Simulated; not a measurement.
Entries from a set of simulations; values are calculated unless marked as measured.

## 1T-NbSTe monolayer in a perpendicular field

The cell holds 3 atoms: 1 Te, 1 Nb and 1 S. Cell: a = 3.487 Å, b = 3.487 Å, c = 21.385 Å, α = 90.0°, β = 90.0°, γ = 120.0°. Vacuum lies along c.

* method: plane-wave DFT, PBE-D3(BJ), built-in PAW (and 1 further level or step)
* program: unnamed code
* settings of one run: cutoff 420 eV, 12×12×1 k-mesh, smearing width 0.02585 eV, 1 layers, stack 1T-NbSTe monolayer
* cost: 4 runs, 4.1 min in all on 2 threads of Intel Xeon Platinum 8375C at 2.90GHz (Ice Lake), shared host (the runs of this entry)
* notes: The program’s warnings: xc potential rough in thin density. There is no gap over 0.03 eV, with or without the field. The first relaxation ran with spin and lost its moment, and the later runs have none; other magnetic states were not tried. Spin-orbit coupling is left out, which matters for the bands of elements this heavy.
* gap without field: none
* work function, upper face: 5.17 eV
* step between the vacuum levels: 0.883 eV
* equivalent conductor thickness, atoms held: 5.71 Å

The induced dipole equals that of a perfect conductor 5.71 Å thick, while the outer atoms lie 3.38 Å apart. The two faces differ: the vacuum level above lies 0.88 eV higher than the one below.

[Hosts, paths, dates, database ids (printed as entryN), source tags and the programs' standing remarks are cut or masked in the printed files.]

[Maps of the electrostatic potential energy from the program leave out the sawtooth potential of an applied field or a dipole correction, so their vacuum need not be flat; planar profiles and work functions include it.]
